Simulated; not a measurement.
# Ag(111) / 2 × (2 Pt(111), 2 Ag(111)) / Ag(111): do interface resistances add?, part 2 of 2

Aim: resistance against the number of bilayers, first Ag(111) / 2 × (2 Pt(111), 2 Ag(111)) / Ag(111).

unnamed code; plane-wave DFT, PBE, PAW files; ballistic transport by layer matching (Landauer), zero bias; PAW set soft_1.

So far. Step 2 (With 2 films): The lead's potential steps by 12 meV from period to period, small in itself. The program estimates the junction's conductance to 6.1 % from the k-mesh, 5.8 % from the leads' distance from neutral and 9.1 % from their steps. Step 3 (With 3 films, bilayers 3): The conductance of the junction is 4.4e14 S/m², 4.3 % under the 4.6e14 S/m² of the last finished run, within the error estimates, leads' steps apart, of 6.1 and 7.9 %.

**4. With 4 films, bilayers 4**

The stack now holds 4 films; the k-mesh follows the cell, and the energies span -0.27 to 0.27 eV.

System of this step: Ag(111) / 4 × (2 Pt(111), 2 Ag(111)) / Ag(111). The cell holds 24 atoms: 16 Ag and 8 Pt. Its edges and angles: a = 2.889 Å, b = 2.889 Å, c = 54.432 Å, α = 90.0°, β = 90.0°, γ = 120.0°. It derives from Ag and Pt. Regions: lead, 10 atoms (10 Ag); films, 14 atoms (8 Pt and 6 Ag). The structure is stacked along c, and the current runs across the ab planes.

The input, input.yaml:

```yaml
crystal:
  lattice:
    - [2.8893797293, 0.0, 0.0]
    - [-1.4446898646, 2.5022762467, 0.0]
    - [0.0, 0.0, 54.4324761875]
  atoms:
    - { symbol: Ag, position: [0.0, 0.0, 0.0216705985] }
    - { symbol: Ag, position: [0.3333333333, 0.6666666667, 0.0650117954] }
    - { symbol: Ag, position: [0.6666666667, 0.3333333333, 0.1083529923] }
    - { symbol: Ag, position: [0.0, 0.0, 0.1516941893] }
    - { symbol: Pt, position: [0.3333333333, 0.6666666667, 0.1925235908] }
    - { symbol: Pt, position: [0.6666666667, 0.3333333333, 0.2308411969] }
    - { symbol: Ag, position: [0.0, 0.0, 0.2716705985] }
    - { symbol: Ag, position: [0.3333333333, 0.6666666667, 0.3150117954] }
    - { symbol: Pt, position: [0.6666666667, 0.3333333333, 0.3558411969] }
    - { symbol: Pt, position: [0.0, 0.0, 0.3941588031] }
    - { symbol: Ag, position: [0.3333333333, 0.6666666667, 0.4349882046] }
    - { symbol: Ag, position: [0.6666666667, 0.3333333333, 0.4783294015] }
    - { symbol: Pt, position: [0.0, 0.0, 0.5191588031] }
    - { symbol: Pt, position: [0.3333333333, 0.6666666667, 0.5574764092] }
    - { symbol: Ag, position: [0.6666666667, 0.3333333333, 0.5983058107] }
    - { symbol: Ag, position: [0.0, 0.0, 0.6416470077] }
    - { symbol: Pt, position: [0.3333333333, 0.6666666667, 0.6824764092] }
    - { symbol: Pt, position: [0.6666666667, 0.3333333333, 0.7207940153] }
    - { symbol: Ag, position: [0.0, 0.0, 0.7616234169] }
    - { symbol: Ag, position: [0.3333333333, 0.6666666667, 0.8049646138] }
    - { symbol: Ag, position: [0.6666666667, 0.3333333333, 0.8483058107] }
    - { symbol: Ag, position: [0.0, 0.0, 0.8916470077] }
    - { symbol: Ag, position: [0.3333333333, 0.6666666667, 0.9349882046] }
    - { symbol: Ag, position: [0.6666666667, 0.3333333333, 0.9783294015] }
kpoints:
  mp_grid: { grid: [15, 15, 1] }
hamiltonian:
  xc: pbe
  pseudopotentials: { kind: paw, paw: { folder: soft_1 } }
scf:
  occupations: { method: fermi_dirac, width: 0.1 }
output:
  transmission:
    leads: [[0, 1]]
    kmesh: [28, 28]
    e_range: [-0.27, 0.27]
    de: 0.036
  write_potential: true
  write_density: true
  volumetric_format: npy
```

Run with:

```sh
$ dft run input.yaml --threads 4 --pin off --max-ram 8192MiB --backend cpu --events-out ev --progress --plain --runs-dir out
```

Numbers of over 12 decimals in the logs are rounded to 6 here.

Log:

```text
[...]
Crystal: 24 atoms, lattice volume = 393.548 Å³
Basis set: ecut = 420 eV, 7681 PW (Γ)
Bands: 269, of which v1, the nominal top of the filled ones, is band 224 counted from 1 (223 counted from 0)
Symmetry: 12 space group operations
[...]
k-points: 27 of 225
[...]
--- Transmission ---
  basis      : 61 plane waves across, 78 finite elements along
  points     : 80, standing for a mesh of 28 x 28
[...]
filled         : 34.7 meV over the level at which it is neutral
    channels       : 7.844388e-1 a spin
[...]
slowest decay  : 0.0467 /Å at (0.0714, 0.0000)
  junction   : crystal 0 to crystal 0, -1.66 to 50.41 Å
    transmission   : 4.059248e-1 a spin
[...]
resistance     : 1.1913e-3 Ω µm² beyond half of each lead's own
[key lines of the parts left out:]
SCF converged after 14 iterations
Free energy (F): -221646.661224 eV
Fermi energy:    18.987463 eV
```

The job ended after 2.6 min (4 threads of Intel Xeon Platinum 8259CL at 2.50GHz (Skylake/Cascade Lake), shared host; peak memory 3.2 GiB; 9.5 min of CPU time).

This step gave:

```yaml
free_energy: -221646.6612 eV
energy_at_zero_smearing: -221646.4015 eV
fermi_energy: 18.99 eV
step_of_the_lead_s_potential: 5.6 meV
lead_conductance_per_cell: 0.7874 G₀
conductance_of_the_junction: 4.21e14 S/m²
junction_conductance_per_cell: 0.3927 G₀
estimated_errors_of_the_junction_s_conductance: 0.5, 0, 8.4, 7.1, 7.6 % (energy step, band edges, k-mesh, leads' steps, distance from neutral)
area_resistance_that_the_stack_adds_contact_term_taken_off_spin_by_spin: 1.191 fΩ m²
```

Per spin. The transmission, zone mean by energy, zero at the Fermi level:

```csv
energy (eV),"transmission, zone mean"
-0.270,0.344
-0.234,0.305
-0.198,0.291
-0.162,0.270
-0.126,0.310
-0.090,0.328
-0.054,0.337
-0.018,0.394
0.018,0.406
0.054,0.436
0.090,0.468
0.126,0.479
0.162,0.462
0.198,0.469
0.234,0.466
0.270,0.492
```

The conductance of the junction is 4.2e14 S/m², 4.7 % under the 4.4e14 S/m² of the last finished run, within the error estimates, leads' steps apart, of 7.9 and 8.4 %.

**5. With 5 films, bilayers 5**

The stack now holds 5 films; the k-mesh follows the cell, and the energies span -0.27 to 0.27 eV.

System of this step: Ag(111) / 5 × (2 Pt(111), 2 Ag(111)) / Ag(111). The cell holds 27 atoms: 17 Ag and 10 Pt. Cell: a = 2.889 Å, b = 2.889 Å, c = 60.963 Å, α = 90.0°, β = 90.0°, γ = 120.0°. It derives from Ag and Pt. Regions: lead, 9 atoms (9 Ag); films, 18 atoms (10 Pt and 8 Ag). The structure is stacked along c, and the current runs across the ab planes.

The input, input.yaml:

```yaml
crystal:
  lattice:
    - [2.8893797293, 0.0, 0.0]
    - [-1.4446898646, 2.5022762467, 0.0]
    - [0.0, 0.0, 60.9630892245]
  atoms:
    - { symbol: Ag, position: [0.0, 0.0, 0.0193491562] }
    - { symbol: Ag, position: [0.3333333333, 0.6666666667, 0.0580474686] }
    - { symbol: Ag, position: [0.6666666667, 0.3333333333, 0.0967457809] }
    - { symbol: Ag, position: [0.0, 0.0, 0.1354440933] }
    - { symbol: Pt, position: [0.3333333333, 0.6666666667, 0.171899684] }
    - { symbol: Pt, position: [0.6666666667, 0.3333333333, 0.2061125529] }
    - { symbol: Ag, position: [0.0, 0.0, 0.2425681436] }
    - { symbol: Ag, position: [0.3333333333, 0.6666666667, 0.281266456] }
    - { symbol: Pt, position: [0.6666666667, 0.3333333333, 0.3177220467] }
    - { symbol: Pt, position: [0.0, 0.0, 0.3519349156] }
    - { symbol: Ag, position: [0.3333333333, 0.6666666667, 0.3883905063] }
    - { symbol: Ag, position: [0.6666666667, 0.3333333333, 0.4270888187] }
    - { symbol: Pt, position: [0.0, 0.0, 0.4635444093] }
    - { symbol: Pt, position: [0.3333333333, 0.6666666667, 0.4977572783] }
    - { symbol: Ag, position: [0.6666666667, 0.3333333333, 0.534212869] }
    - { symbol: Ag, position: [0.0, 0.0, 0.5729111813] }
    - { symbol: Pt, position: [0.3333333333, 0.6666666667, 0.609366772] }
    - { symbol: Pt, position: [0.6666666667, 0.3333333333, 0.643579641] }
    - { symbol: Ag, position: [0.0, 0.0, 0.6800352316] }
    - { symbol: Ag, position: [0.3333333333, 0.6666666667, 0.718733544] }
    - { symbol: Pt, position: [0.6666666667, 0.3333333333, 0.7551891347] }
    - { symbol: Pt, position: [0.0, 0.0, 0.7894020037] }
    - { symbol: Ag, position: [0.3333333333, 0.6666666667, 0.8258575943] }
    - { symbol: Ag, position: [0.6666666667, 0.3333333333, 0.8645559067] }
    - { symbol: Ag, position: [0.0, 0.0, 0.9032542191] }
    - { symbol: Ag, position: [0.3333333333, 0.6666666667, 0.9419525314] }
    - { symbol: Ag, position: [0.6666666667, 0.3333333333, 0.9806508438] }
kpoints:
  mp_grid: { grid: [15, 15, 1] }
hamiltonian:
  xc: pbe
  pseudopotentials: { kind: paw, paw: { folder: soft_1 } }
scf:
  occupations: { method: fermi_dirac, width: 0.1 }
output:
  transmission:
    leads: [[0, 1]]
    kmesh: [28, 28]
    e_range: [-0.27, 0.27]
    de: 0.036
  write_potential: true
  write_density: true
  volumetric_format: npy
```

Log:

```text
[...]
Crystal: 27 atoms, lattice volume = 440.765 Å³
Basis set: ecut = 420 eV, 8579 PW (Γ)
Bands: 302, of which v1, the nominal top of the filled ones, is band 252 counted from 1 (251 counted from 0)
Symmetry: 12 space group operations
[...]
k-points: 27 of 225
[...]
--- Transmission ---
  basis      : 61 plane waves across, 89 finite elements along
  points     : 80, standing for a mesh of 28 x 28
[...]
filled         : 33.3 meV over the level at which it is neutral
    channels       : 7.844388e-1 a spin
[...]
slowest decay  : 0.0468 /Å at (0.0714, 0.0000)
  junction   : crystal 0 to crystal 0, -0.70 to 57.91 Å
    transmission   : 4.032387e-1 a spin
[...]
resistance     : 1.2671e-3 Ω µm² beyond half of each lead's own
[key lines of the parts left out:]
SCF converged after 15 iterations
Free energy (F): -254286.500299 eV
Fermi energy:    19.178984 eV
```

The job ended after 3.2 min (4 threads; peak memory 4 GiB).

This step gave:

```yaml
free_energy: -254286.5003 eV
energy_at_zero_smearing: -254286.1864 eV
fermi_energy: 19.18 eV
step_of_the_lead_s_potential: 11.6 meV
lead_conductance_per_cell: 0.7872 G₀
conductance_of_the_junction: 4.08e14 S/m²
junction_conductance_per_cell: 0.3805 G₀
estimated_errors_of_the_junction_s_conductance: 0, 2.3, 9.1, 17, 6 % (energy step, band edges, k-mesh, leads' steps, distance from neutral)
area_resistance_that_the_stack_adds_contact_term_taken_off_spin_by_spin: 1.267 fΩ m²
```

Per spin. Transmission, zone mean against energy, zero at the Fermi level:

```csv
energy (eV),"transmission, zone mean"
-0.270,0.320
-0.234,0.298
-0.198,0.306
-0.162,0.294
-0.126,0.281
-0.090,0.322
-0.054,0.342
-0.018,0.369
0.018,0.403
0.054,0.409
0.090,0.426
0.126,0.476
0.162,0.488
0.198,0.470
0.234,0.459
0.270,0.477
```

The conductance of the junction is 4.1e14 S/m², 3.1 % under the 4.2e14 S/m² of the last finished run, within the error estimates, leads' steps apart, of 8.4 and 9.1 %. The estimate from the leads' steps, 17 %, is larger still.

**6. All levels side by side**

Times are for 4 threads of Intel Xeon Platinum 8259CL at 2.50GHz (Skylake/Cascade Lake), shared host. The runs compared:

```csv
no.,bilayers,"area resistance that the stack adds (contact term taken off, spin by spin) (fΩ m²)",conductance of the junction (S/m²),time,memory (GiB)
1,2,0.9814,4.61e14,2 min,1.6
2,3,1.080,4.42e14,92 s,2.0
3,4,1.191,4.21e14,2.6 min,3.2
4,5,1.267,4.08e14,3.2 min,4.0
```

**7. With 3 films**

The same run once more with an input made wrong on purpose.

This step: plane-wave DFT, PBE, PAW files; ballistic transport by layer matching (Landauer), zero bias; changed: total_charge = -6, scf.max_iter = 100; PAW set soft_1.

System of this step: Ag(111) / 3 × (2 Pt(111), 2 Ag(111)) / Ag(111). The cell holds 18 atoms: 12 Ag and 6 Pt. Cell: a = 2.889 Å, b = 2.889 Å, c = 40.824 Å, α = 90.0°, β = 90.0°, γ = 120.0°. It derives from Ag and Pt. Regions: lead, 8 atoms (8 Ag); films, 10 atoms (6 Pt and 4 Ag). The structure is stacked along c, and the current runs across the ab planes. The cell carries charge −6.

The input, input.yaml:

```yaml
crystal:
  lattice:
    - [2.8893797293, 0.0, 0.0]
    - [-1.4446898646, 2.5022762467, 0.0]
    - [0.0, 0.0, 40.8243571406]
  atoms:
    - { symbol: Ag, position: [0.0, 0.0, 0.0288941313] }
    - { symbol: Ag, position: [0.3333333333, 0.6666666667, 0.0866823939] }
    - { symbol: Ag, position: [0.6666666667, 0.3333333333, 0.1444706564] }
    - { symbol: Ag, position: [0.0, 0.0, 0.202258919] }
    - { symbol: Pt, position: [0.3333333333, 0.6666666667, 0.2566981211] }
    - { symbol: Pt, position: [0.6666666667, 0.3333333333, 0.3077882626] }
    - { symbol: Ag, position: [0.0, 0.0, 0.3622274646] }
    - { symbol: Ag, position: [0.3333333333, 0.6666666667, 0.4200157272] }
    - { symbol: Pt, position: [0.6666666667, 0.3333333333, 0.4744549292] }
    - { symbol: Pt, position: [0.0, 0.0, 0.5255450708] }
    - { symbol: Ag, position: [0.3333333333, 0.6666666667, 0.5799842728] }
    - { symbol: Ag, position: [0.6666666667, 0.3333333333, 0.6377725354] }
    - { symbol: Pt, position: [0.0, 0.0, 0.6922117374] }
    - { symbol: Pt, position: [0.3333333333, 0.6666666667, 0.7433018789] }
    - { symbol: Ag, position: [0.6666666667, 0.3333333333, 0.797741081] }
    - { symbol: Ag, position: [0.0, 0.0, 0.8555293436] }
    - { symbol: Ag, position: [0.3333333333, 0.6666666667, 0.9133176061] }
    - { symbol: Ag, position: [0.6666666667, 0.3333333333, 0.9711058687] }
kpoints:
  mp_grid: { grid: [15, 15, 1] }
hamiltonian:
  xc: pbe
  pseudopotentials: { kind: paw, paw: { folder: soft_1 } }
scf:
  occupations: { method: fermi_dirac, width: 0.1 }
  max_iter: 100
output:
  transmission:
    leads: [[0, 1]]
    kmesh: [28, 28]
    e_range: [-0.27, 0.27]
    de: 0.036
  write_potential: true
  write_density: true
  volumetric_format: npy
total_charge: -6
```

Log:

```text
[...]
Crystal: 18 atoms, lattice volume = 295.161 Å³
Basis set: ecut = 420 eV, 5753 PW (Γ)
Bands: 206, of which v1, the nominal top of the filled ones, is band 171 counted from 1 (170 counted from 0)
Symmetry: 12 space group operations
[...]
k-points: 27 of 225
[...]
SCF iter   1: F=—  HF=-166177.808563 eV  |F-HF|=—  |Δ(HF+E_count)|=         —  Δρ=2.33e-1  dr2=4.89e3  ethr=3.10e-3  ⟨swp⟩=5.2  Hψ=17856  notcnv=0  defer=213
[...]
SCF iter  15: F=-166118.347281 eV  HF=-166118.347281 eV  |F-HF|=1.91e-8  |Δ(HF+E_count)|=   5.62e-9  Δρ=8.10e-7  dr2=2.04e-8  ethr=2.92e-11  ⟨swp⟩=10.7  Hψ=22036  notcnv=0
SCF 1 converged in 15 iterations: F = -166118.347281 eV  dr2 = 2.04e-8
[...]
transmission: 472 of 4720 steps passed
transmission: 944 of 4720 steps passed
[...]
transmission: 4720 of 4720 steps passed
Second SCF, for the conductance: iteration 1, dr2 6.042e-2 eV
Second SCF, for the conductance: iteration 2, dr2 3.693e-2 eV
Second SCF, for the conductance: iteration 3, dr2 1.126e-2 eV
Second SCF, for the conductance: iteration 4, dr2 1.527e-3 eV
Second SCF, for the conductance: iteration 5, dr2 3.312e-5 eV
Second SCF, for the conductance: iteration 6, dr2 1.635e-5 eV
Second SCF, for the conductance: iteration 7, dr2 1.956e-6 eV
Second SCF, for the conductance: iteration 8, dr2 2.856e-7 eV
Second SCF, for the conductance: iteration 9, dr2 2.608e-8 eV
transmission: 472 of 4720 steps passed
transmission: 944 of 4720 steps passed
[...]
transmission: 4720 of 4720 steps passed
SCF converged after 15 iterations
Free energy (F): -166118.347281 eV
[...]
Internal energy: -166118.146884 eV  (E = F + TS)
E sigma→0 (E₀):  -166118.247082 eV
Entropy (-TS):   -0.200397 eV (-11.133 meV/atom)
Fermi energy:    19.960853 eV
[...]
--- Band table (eV; the first three rows and the last of 27) ---
  k-point 0: bands = [... 167 lower, 18.0345, 18.0345, 18.0349, 18.0349, 18.0434, 18.4153, 18.9980, 19.2435, ... 31 higher]
  k-point 1: bands = [... 167 lower, 18.0152, 18.0277, 18.0306, 18.0401, 18.0986, 18.3191, 18.4363, 19.2619, ... 31 higher]
  k-point 2: bands = [... 167 lower, 18.0311, 18.0445, 18.0485, 18.0737, 18.5598, 18.6238, 19.0687, 19.3045, ... 31 higher]
  k-point 26: bands = [... 167 lower, 22.0360, 22.1256, 22.1256, 22.1824, 22.6123, 22.6123, 22.6383, 22.6831, ... 31 higher]
--- Transmission ---
  basis      : 61 plane waves across, 59 finite elements along
  points     : 80, standing for a mesh of 28 x 28
  filling    : by a second SCF (9 iterations) under fermi_dirac of width 0.025852 eV on a mesh of 28 x 28 x 4, whose Fermi level is 19.934741 eV
[...]
filled         : 6.6 meV under the level at which it is neutral
    channels       : 8.380102e-1 a spin
[...]
slowest decay  : 0.0258 /Å at (0.1429, 0.0357)
  junction   : crystal 0 to crystal 0, 0.70 to 39.16 Å
    transmission   : 4.468782e-1 a spin
[...]
resistance     : 9.8625e-4 Ω µm² beyond half of each lead's own
```

Elapsed: 8 min, on 4 threads; peak memory 7.5 GiB.

Residual by cycle:

cycle, log10 residual and a bar from the least value:
```
        1        3.7 ##############################
        2        3.3 #############################
        4        2.0 ##########################
        5        0.8 ######################
        6        0.0 ####################
        7       -1.1 #################
        9       -2.9 #############
       10       -3.5 ###########
       11       -4.2 #########
       12       -5.0 #######
       14       -6.8 ##
       15       -7.7
```

The run finished. A setting was moved off its sound value on purpose, so it serves as a test and not as the result.

The fault put into the input: a charge that the system can't hold (total_charge = -6).

Side by side:

```csv
quantity,this run,sound run,difference
free energy (eV),-166118.35,-166235.00,117
energy at zero smearing (eV),-166118.25,-166234.80,117
Fermi energy (eV),19.961,18.983,0.978
step of the lead's potential (meV),7.3,4,3.3
ballistic conductance of the lead (S/m²),9.041e14,8.438e14,6.0e13
lead conductance per cell (G₀),0.84366,0.78734,0.0563
conductance of the junction (S/m²),4.779e14,4.416e14,3.6e13
junction conductance per cell (G₀),0.44597,0.41203,0.0339
"area resistance that the stack adds (contact term taken off, spin by spin) (fΩ m²)",0.98625,1.0796,-0.0934
```

One result that differs is the step of the lead's potential, 7.3 meV against 4 meV.

**8. Results**

```json
{
  "area resistance, 2 films": "0.981 fΩ m²",
  "area resistance, 3 films": "1.08 fΩ m²",
  "area resistance, 4 films": "1.19 fΩ m²",
  "area resistance, 5 films": "1.27 fΩ m²"
}
```

**Reading.** The stack adds 0.98 fΩ m² with 2 films and 1.3 fΩ m² with 5. From 3 to 5 films it grows by 17 %, though no single step exceeds the two runs' error estimates together. The last film adds 0.076 fΩ m², against 0.49 per film at the start: coherent reflections don't add like series resistors. Atoms sit on ideal sites and aren't relaxed. Spin-orbit coupling is left out, which matters for Pt. The program's error estimates for the conductances, leads' steps apart, run from 6.1 to 9.1 %. Pt(111) is stretched by 4.2 % in plane to fit Ag(111), at its own atomic volume.

[Logs are printed without paths, hosts, clocks, repeated set-up lines and the standing remarks that a program may print on its own settings, such as how far it seeks lower states.]

[Hosts, paths, dates, database ids (printed as entryN), source tags and the programs' standing remarks are cut or masked in the printed files.]
